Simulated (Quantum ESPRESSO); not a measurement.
# Band extrema and thermoelectric coefficients of Ba2SO (invented, CuAu-ordered zincblende type), part 2 of 6

How do electrons and holes move in Ba2SO (invented, CuAu-ordered zincblende type)? Find the band edges, their curvature and the transport coefficients against doping.

Quantum ESPRESSO 7.5; DFT PBE, scalar-relativistic, plane waves, GBRV ultrasoft pseudopotentials.

So far, gap on the ground-state mesh (eV): step 2 (a first look on a coarse mesh) 1.67.

### Step 3. Relaxing the structure

Gaps and masses hang on the geometry, which is therefore relaxed at this level first.

relax.in reads:

```
&control
   calculation = 'vc-relax'
   prefix = 'x'
   outdir = './tmp'
   pseudo_dir = './pseudo'
   tprnfor = .true.
   tstress = .true.
   forc_conv_thr = 2.0d-05
   etot_conv_thr = 1.0d-07
   nstep = 40
/
&system
   ibrav = 0
   nat = 4
   ntyp = 3
   ecutwfc = 45.0
   ecutrho = 270.0
   occupations = 'fixed'
   nbnd = 18
/
&electrons
   conv_thr = 1.0d-11
   mixing_beta = 0.7
   electron_maxstep = 100
/
&ions
/
&cell
   press_conv_thr = 0.1
/
ATOMIC_SPECIES
 O      15.9990  O.upf
 S      32.0600  S.upf
 Ba    137.3270  Ba.upf
CELL_PARAMETERS angstrom
     4.825490000    0.000000000    0.000000000
     0.000000000    4.825490000    0.000000000
     0.000000000    0.000000000    6.824280000
ATOMIC_POSITIONS crystal
 O      0.000000000   0.000000000   0.000000000
 S      0.500000000   0.500000000   0.500000000
 Ba     0.000000000   0.500000000   0.250000000
 Ba     0.500000000   0.000000000   0.750000000
K_POINTS automatic
 6 6 4 0 0 0
```

The run is started by

```console
> OMP_NUM_THREADS=1 mpirun -n 4 pw.x -nk 4 -in relax.in > relax.out
```

The log of the run:

```text
[banner, memory and clock lines left out]
Program PWSCF v.7.5

     Message from routine setup:
     using ibrav=0 with symmetry is DISCOURAGED, use correct ibrav instead

     G-vector sticks info

     bravais-lattice index     =            0
     lattice parameter (alat)  =       9.1189  a.u.
     unit-cell volume          =    1072.3493 (a.u.)^3
     number of atoms/cell      =            4
     number of atomic types    =            3
     number of electrons       =        32.00
     number of Kohn-Sham states=           18
     kinetic-energy cutoff     =      45.0000  Ry
     charge density cutoff     =     270.0000  Ry
     scf convergence threshold =      1.0E-11
     mixing beta               =       0.7000
     number of iterations used =            8  plain     mixing
     energy convergence thresh.=      1.0E-07
     force convergence thresh. =      2.0E-05
     press convergence thresh. =      1.0E-01
     Exchange-correlation= SLA  PW   PBE  PBE
                           (   1   4   3   4   0   0   0)
     nstep                     =           40

     celldm(1)=   9.118855  celldm(2)=   0.000000  celldm(3)=   0.000000
     celldm(4)=   0.000000  celldm(5)=   0.000000  celldm(6)=   0.000000

     crystal axes: (cart. coord. in units of alat)
               a(1) = (   1.000000   0.000000   0.000000 )
               a(2) = (   0.000000   1.000000   0.000000 )
               a(3) = (   0.000000   0.000000   1.414215 )

     reciprocal axes: (cart. coord. in units 2 pi/alat)
               b(1) = (  1.000000  0.000000  0.000000 )
               b(2) = (  0.000000  1.000000  0.000000 )
               b(3) = (  0.000000  0.000000  0.707106 )

     PseudoPot. # 1 for O  read from file:
     ./pseudo/O.upf
     Pseudo is Ultrasoft + core correction, Zval =  6.0
     Using radial grid of  737 points,  5 beta functions with:
                l(1) =   0
                l(2) =   0
                l(3) =   1
                l(4) =   1
                l(5) =   2
     Q(r) pseudized with  8 coefficients,  rinner =    0.900   0.900   0.900
                                                       0.900   0.900

     PseudoPot. # 2 for S  read from file:
     ./pseudo/S.upf
     Pseudo is Ultrasoft + core correction, Zval =  6.0
     Using radial grid of  907 points,  6 beta functions with:
                l(1) =   0
                l(2) =   0
                l(3) =   1
                l(4) =   1
                l(5) =   2
                l(6) =   2
     Q(r) pseudized with  8 coefficients,  rinner =    1.300   1.300   1.300
                                                       1.300   1.300

     PseudoPot. # 3 for Ba read from file:
     ./pseudo/Ba.upf
     Pseudo is Ultrasoft + core correction, Zval = 10.0
     Using radial grid of  907 points,  7 beta functions with:
                l(1) =   0
                l(2) =   0
                l(3) =   1
                l(4) =   1
                l(5) =   2
[...]
Q(r) pseudized with  6 coefficients,  rinner =    1.700   1.700   1.700
                                                       1.700   1.700   1.700
                                                       1.700

     atomic species   valence    mass     pseudopotential
     O                 6.00    15.99900     O ( 1.00)
     S                 6.00    32.06000     S ( 1.00)
     Ba               10.00   137.32700     Ba( 1.00)

      8 Sym. Ops. (no inversion) found

   Cartesian axes

     site n.     atom                  positions (alat units)
         1        O      tau(   1) = (   0.0000000   0.0000000   0.0000000  )
         2        S      tau(   2) = (   0.5000000   0.5000000   0.7071075  )
         3        Ba     tau(   3) = (   0.0000000   0.5000000   0.3535537  )
         4        Ba     tau(   4) = (   0.5000000   0.0000000   1.0606612  )

     number of k points=    30
                       cart. coord. in units 2pi/alat
        k(    1) = (   0.0000000   0.0000000   0.0000000), wk =   0.0138889
        k(    2) = (   0.0000000   0.0000000   0.1767765), wk =   0.0277778
        k(    3) = (   0.0000000   0.0000000  -0.3535530), wk =   0.0138889
        k(    4) = (   0.0000000   0.1666667   0.0000000), wk =   0.0555556
        k(    5) = (   0.0000000   0.1666667   0.1767765), wk =   0.1111111
        k(    6) = (   0.0000000   0.1666667  -0.3535530), wk =   0.0555556
        k(    7) = (   0.0000000   0.3333333   0.0000000), wk =   0.0555556
        k(    8) = (   0.0000000   0.3333333   0.1767765), wk =   0.1111111
        k(    9) = (   0.0000000   0.3333333  -0.3535530), wk =   0.0555556
        k(   10) = (   0.0000000  -0.5000000   0.0000000), wk =   0.0277778
        k(   11) = (   0.0000000  -0.5000000   0.1767765), wk =   0.0555556
        k(   12) = (   0.0000000  -0.5000000  -0.3535530), wk =   0.0277778
        k(   13) = (   0.1666667   0.1666667   0.0000000), wk =   0.0555556
        k(   14) = (   0.1666667   0.1666667   0.1767765), wk =   0.1111111
        k(   15) = (   0.1666667   0.1666667  -0.3535530), wk =   0.0555556
        k(   16) = (   0.1666667   0.3333333   0.0000000), wk =   0.1111111
[...]
Dense  grid:    80207 G-vectors     FFT dimensions: (  48,  48,  72)

     Smooth grid:    43935 G-vectors     FFT dimensions: (  40,  40,  60)

     Check: negative core charge=   -0.000001

     Initial potential from superposition of free atoms

     starting charge      31.9700, renormalised to      32.0000

     negative rho (up, down):  1.902E-01 0.000E+00
     Starting wfcs are   34 randomized atomic wfcs

     per-process dynamical memory:    81.8 Mb

     Self-consistent Calculation

     iteration #  1     ecut=    45.00 Ry     beta= 0.70
     Davidson diagonalization with overlap
     ethr =  1.00E-02,  avg # of iterations =  2.0

     negative rho (up, down):  1.821E-01 0.000E+00

     total energy              =    -196.66454157 Ry
     estimated scf accuracy    <       1.36554534 Ry

     iteration #  2     ecut=    45.00 Ry     beta= 0.70
     Davidson diagonalization with overlap
     ethr =  4.27E-03,  avg # of iterations =  6.2

     negative rho (up, down):  1.782E-01 0.000E+00

     total energy              =    -195.41980177 Ry
     estimated scf accuracy    <      13.24807257 Ry

     iteration #  3     ecut=    45.00 Ry     beta= 0.70
     Davidson diagonalization with overlap
     ethr =  4.27E-03,  avg # of iterations =  5.0

     negative rho (up, down):  1.760E-01 0.000E+00

     total energy              =    -197.36024515 Ry
     estimated scf accuracy    <       0.59710708 Ry

[...]
k(   29) = (  -0.5263050  -0.5263050   0.1863975), wk =   0.0277778
        k(   30) = (  -0.5263050  -0.5263050  -0.3727949), wk =   0.0138889

     Dense  grid:    68759 G-vectors     FFT dimensions: (  45,  45,  64)

     Smooth grid:    37465 G-vectors     FFT dimensions: (  40,  40,  54)

     Check: negative core charge=   -0.000001

     Initial potential from superposition of free atoms

     starting charge      31.9700, renormalised to      32.0000

[...]
Starting wfcs are   34 randomized atomic wfcs

     per-process dynamical memory:    88.7 Mb

     Self-consistent Calculation

[...]
c_bands:  1 eigenvalues not converged
     c_bands:  1 eigenvalues not converged
[...]
total energy              =    -197.43380207 Ry
[...]
iteration # 13     ecut=    45.00 Ry     beta= 0.70
     Davidson diagonalization with overlap
     ethr =  8.72E-12,  avg # of iterations =  2.2

[...]
total energy              =    -197.43380207 Ry
     estimated scf accuracy    <          5.1E-10 Ry

     iteration # 14     ecut=    45.00 Ry     beta= 0.70
     Davidson diagonalization with overlap
     ethr =  1.60E-12,  avg # of iterations =  4.0

[...]
total energy              =    -197.43380207 Ry
     estimated scf accuracy    <          9.3E-11 Ry

     iteration # 15     ecut=    45.00 Ry     beta= 0.70
     Davidson diagonalization with overlap
     ethr =  2.89E-13,  avg # of iterations =  1.1

     negative rho (up, down):  1.697E-01 0.000E+00

     total energy              =    -197.43380207 Ry
     estimated scf accuracy    <          7.4E-11 Ry

     iteration # 16     ecut=    45.00 Ry     beta= 0.70
     Davidson diagonalization with overlap
     ethr =  2.31E-13,  avg # of iterations =  2.3

     negative rho (up, down):  1.697E-01 0.000E+00

     total energy              =    -197.43380207 Ry
     estimated scf accuracy    <          8.3E-13 Ry

     iteration # 17     ecut=    45.00 Ry     beta= 0.70
     Davidson diagonalization with overlap
     ethr =  1.00E-13,  avg # of iterations =  1.9

     negative rho (up, down):  1.697E-01 0.000E+00

     total energy              =    -197.43380207 Ry
     estimated scf accuracy    <          9.5E-13 Ry

     iteration # 18     ecut=    45.00 Ry     beta= 0.70
     Davidson diagonalization with overlap
     ethr =  1.00E-13,  avg # of iterations =  1.0

     negative rho (up, down):  1.697E-01 0.000E+00

     total energy              =    -197.43380207 Ry
     estimated scf accuracy    <          5.1E-13 Ry

     iteration # 19     ecut=    45.00 Ry     beta= 0.70
     Davidson diagonalization with overlap
     ethr =  1.00E-13,  avg # of iterations =  1.0

     negative rho (up, down):  1.697E-01 0.000E+00

     total energy              =    -197.43380207 Ry
     estimated scf accuracy    <          1.0E-13 Ry

     iteration # 20     ecut=    45.00 Ry     beta= 0.70
     Davidson diagonalization with overlap
     ethr =  1.00E-13,  avg # of iterations =  1.0

     negative rho (up, down):  1.697E-01 0.000E+00

     End of self-consistent calculation

          k = 0.0000 0.0000 0.0000 (  4679 PWs)   bands (ev):

[...]
k = 0.0000 0.0000 0.1864 (  4690 PWs)   bands (ev):

[...]
k = 0.0000 0.0000-0.3728 (  4666 PWs)   bands (ev):

[...]
k =-0.0000 0.1754 0.0000 (  4673 PWs)   bands (ev):

[...]
k =-0.0000 0.1754 0.1864 (  4675 PWs)   bands (ev):

[...]
k =-0.0000 0.1754-0.3728 (  4686 PWs)   bands (ev):

[...]
k =-0.0000 0.3509 0.0000 (  4650 PWs)   bands (ev):

[...]
k =-0.0000 0.3509 0.1864 (  4686 PWs)   bands (ev):

[...]
k =-0.0000 0.3509-0.3728 (  4694 PWs)   bands (ev):

[...]
k = 0.0000-0.5263 0.0000 (  4674 PWs)   bands (ev):

[...]
k = 0.0000-0.5263 0.1864 (  4706 PWs)   bands (ev):

[...]
k = 0.0000-0.5263-0.3728 (  4712 PWs)   bands (ev):

[...]
k = 0.1754 0.1754 0.0000 (  4669 PWs)   bands (ev):

[...]
k = 0.1754 0.1754 0.1864 (  4677 PWs)   bands (ev):

[...]
k = 0.1754 0.1754-0.3728 (  4694 PWs)   bands (ev):

[...]
k = 0.1754 0.3509 0.0000 (  4664 PWs)   bands (ev):

[...]
k = 0.1754 0.3509 0.1864 (  4683 PWs)   bands (ev):

[...]
k = 0.1754 0.3509-0.3728 (  4694 PWs)   bands (ev):

[...]
k = 0.1754-0.5263 0.0000 (  4684 PWs)   bands (ev):

[...]
k = 0.1754-0.5263 0.1864 (  4684 PWs)   bands (ev):

[...]
k = 0.1754-0.5263-0.3728 (  4684 PWs)   bands (ev):

[...]
k = 0.3509 0.3509 0.0000 (  4695 PWs)   bands (ev):

[...]
k = 0.3509 0.3509 0.1864 (  4670 PWs)   bands (ev):

[...]
7.7894   8.6885

          k = 0.3509 0.3509-0.3728 (  4666 PWs)   bands (ev):

[...]
7.8669   8.9111

          k = 0.3509-0.5263 0.0000 (  4682 PWs)   bands (ev):

[...]
7.8958   8.5069

          k = 0.3509-0.5263 0.1864 (  4680 PWs)   bands (ev):

[...]
7.8830   8.5528

          k = 0.3509-0.5263-0.3728 (  4672 PWs)   bands (ev):

   -21.1689 -21.1674 -10.6979  -7.3253  -6.8748  -6.5533  -6.5000  -6.3045
    -5.6093  -4.5383   3.7930   3.8745   3.9755   3.9777   4.2164   4.5336
     7.8782   8.7289

          k =-0.5263-0.5263 0.0000 (  4692 PWs)   bands (ev):

   -21.1640 -21.1640 -10.7446  -7.5060  -6.6142  -6.5433  -6.5433  -6.3054
    -5.5725  -4.6280   3.3072   3.3072   4.2631   4.4222   4.4222   4.6514
     8.0210   8.3624

          k =-0.5263-0.5263 0.1864 (  4692 PWs)   bands (ev):

   -21.1640 -21.1640 -10.7436  -7.4273  -6.7511  -6.5471  -6.5471  -6.3242
    -5.5532  -4.5560   3.4857   3.4857   4.2511   4.2898   4.2898   4.6520
     8.0056   8.4047

          k =-0.5263-0.5263-0.3728 (  4656 PWs)   bands (ev):

   -21.1639 -21.1639 -10.7427  -7.3052  -6.9267  -6.5509  -6.5509  -6.3421
    -5.5348  -4.4887   3.8330   3.8330   3.9884   3.9884   4.2389   4.6526
     7.9915   8.5435

     highest occupied, lowest unoccupied level (ev):     4.6526    6.7990

!    total energy              =    -197.43380207 Ry
     estimated scf accuracy    <          6.2E-14 Ry

     The total energy is the sum of the following terms:
     one-electron contribution =     -46.43667203 Ry
     hartree contribution      =      36.33025847 Ry
     xc contribution           =     -71.38481111 Ry
     ewald contribution        =    -115.94257741 Ry

     convergence has been achieved in  20 iterations

     negative rho (up, down):  1.697E-01 0.000E+00

     Forces acting on atoms (cartesian axes, Ry/au):

     atom    1 type  1   force =     0.00000000    0.00000000    0.00000000
     atom    2 type  2   force =     0.00000000    0.00000000    0.00000000
     atom    3 type  3   force =     0.00000000    0.00000000    0.00001812
     atom    4 type  3   force =     0.00000000    0.00000000   -0.00001812

     Total force =     0.000026     Total SCF correction =     0.000000

     Computing stress (Cartesian axis) and pressure

     negative rho (up, down):  1.697E-01 0.000E+00
          total   stress  (Ry/bohr**3)                   (kbar)     P=        0.13
   0.00000085  -0.00000000   0.00000000            0.13       -0.00        0.00
  -0.00000000   0.00000085   0.00000000           -0.00        0.13        0.00
   0.00000000   0.00000000   0.00000100            0.00        0.00        0.15

     XML data file, charge density, pseudopotentials, collected wavefunctions
```

It took 7.6 min on 4 MPI ranks of Arm Neoverse V2, shared host; peak memory 0.25 GiB; 30 min of CPU time.

Step by step (22 of 24):

```tsv
step	energy less that of the first step (eV)	largest force (eV/Å)	volume (Å³)
1	0.0000	1.7735	158.91
2	-0.1561	1.6075	156.84
3	-0.3679	1.3452	153.58
4	-0.6264	0.9155	148.36
5	-0.8412	0.1696	140.19
6	-0.8562	0.1238	136.90
8	-0.8583	0.0154	136.80
9	-0.8588	0.0093	136.27
10	-0.8588	0.0047	136.06
11	-0.8588	0.0011	136.03
12	-0.8588	0.0001	136.02
13	-0.8588	0.0007	136.02
14	-0.8588	0.0014	136.02
15	-0.8588	0.0020	136.01
16	-0.8588	0.0026	136.01
17	-0.8589	0.0033	136.01
19	-0.8589	0.0044	136.01
20	-0.8589	0.0045	136.00
21	-0.8589	0.0034	136.01
22	-0.8589	0.0024	136.01
23	-0.8589	0.0003	136.02
24	-0.8548	0.0005	136.02
```

```tsv
conventional cell, symmetrised	before	after	change
a (Å)	4.825	4.584	-5.0 %
b (Å)	4.825	4.584	-5.0 %
c (Å)	6.824	6.472	-5.2 %
volume (Å³/atom)	39.73	34.00	-14.4 %
```

The atoms that moved most (Å, as changes of fractional coordinates times the final cell):

```tsv
atom	dx	dy	dz	length
Ba4	0.000	0.000	0.312	0.312
Ba3	0.000	0.000	-0.312	0.312
```

This step gave:

* free energy: -2686.2237 eV
* energy per atom: -671.5559 eV
* volume per atom: 34.00 Å³
* pressure: 0.01367 GPa
* gap on the ground-state mesh: 2.146 eV

The relaxation ends with a largest force of 4.7e-4 eV/Å.

(Part 2 of 6 ends here.)

[Launcher and loader lines and one remark on files are left out of these logs.]

[Logs are printed without paths, hosts, clocks, repeated set-up lines and the standing remarks that a program may print on its own settings, such as how far it seeks lower states.]

[Hosts, paths, dates, database ids (printed as entryN), source tags and the programs' standing remarks are cut or masked in the printed files.]
